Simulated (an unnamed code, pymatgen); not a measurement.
# What does LaTi2Ni look like in a diffractometer?

Space group Cmmm (no. 65), a = 4.3884 Å, b = 18.2118 Å, c = 4.2178 Å.

| site | atom | x | y | z |
| --- | --- | --- | --- | --- |
| 4i | La | 0 | 0.1454 | 0 |
| 4j | Ni | 0 | 0.4281 | 1/2 |
| 4j | Ti | 0 | 0.2962 | 1/2 |
| 2d | Ti | 0 | 0 | 1/2 |
| 2b | Ti | 1/2 | 0 | 0 |

The structure is made up (other elements in a known structure type) and was relaxed with DFT (PBE) in that symmetry; it need not be stable.

Predict the lines for neutrons of λ = 1.225 Å, 10° to 50° (lines of intensity 2 or more), with no thermal factor.

```tsv
2θ (°)	d (Å)	I	hkl
15.463	4.5530	42.1	040
16.509	4.2663	3.8	110
18.418	3.8272	37.0	021
19.834	3.5564	38.4	130
22.835	3.0942	2.2	041
23.284	3.0353	5.3	060
23.566	2.9994	100.0	111
25.246	2.8027	12.0	150
28.791	2.4637	29.8	061
30.423	2.3343	13.0	151
31.768	2.2380	23.9	170
32.419	2.1942	6.6	200
33.768	2.1089	6.1	002
35.606	2.0033	10.1	081
36.098	1.9769	3.1	171
36.103	1.9766	16.5	240
37.335	1.9136	15.5	042
37.540	1.9035	19.1	221
39.306	1.8212	9.5	0 10 0
39.469	1.8140	20.9	132
40.296	1.7782	3.8	260
41.422	1.7319	3.6	062
42.627	1.6851	9.1	152
42.640	1.6846	6.6	191
43.901	1.6386	27.6	261
46.582	1.5490	4.2	1 11 0
47.040	1.5348	23.6	172
47.511	1.5205	6.7	202
48.914	1.4794	11.5	281
```

The strongest lines are 111 at 23.57°, 040 at 15.46° and 130 at 19.83°. These are simulated lines (pymatgen; kinematic powder neutron diffraction, constant wavelength, bound coherent scattering lengths of natural elements, Lorentz factor 1/(sin² θ cos θ), nuclear scattering alone).

Intensity goes as |F|² × multiplicity × Lorentz factor, with F = Σ b exp(−B s²) × Σ exp 2πi(hx + ky + lz) over the elements, s = sin θ/λ (b in fm):

| hkl | s (Å⁻¹) | La: b·T × phase sum | Ni: b·T × phase sum | Ti: b·T × phase sum | abs F | m | L | I |
| --- | --- | --- | --- | --- | --- | --- | --- | --- |
| 111 | 0.167 | 8.24 × (2.44) | 10.30 × (3.60) | -3.44 × (-2.86) | 67.0 | 8 | 24.5 | 100.0 |
| 150 | 0.178 | 8.24 × (-0.58) | 10.30 × (2.54) | -3.44 × (-3.97) | 35.1 | 4 | 21.5 | 12.0 |
| 110 | 0.117 | 8.24 × (2.44) | 10.30 × (-3.60) | -3.44 × (-1.14) | 13.0 | 4 | 49.0 | 3.8 |

For 111, |F| is 66 % of what all atoms in phase would give; for 110 it is 13 %.

Run times and hardware (LaTi2Ni), all on 4 threads of Arm Neoverse V2, shared host:

| program | run | level | atoms | k-mesh | cutoff | wall time |
| --- | --- | --- | --- | --- | --- | --- |
| pymatgen | neutron powder pattern | – | – | – | – | 1.1 s |
| unnamed code | cell relaxation | PBE, spin-polarised | 8 | 7×7×6 | 420 eV | 4.7 min |

[Logs are printed without paths, hosts, clocks, repeated set-up lines and the standing remarks that a program may print on its own settings, such as how far it seeks lower states.]

[A formula made up here can match a known compound.]
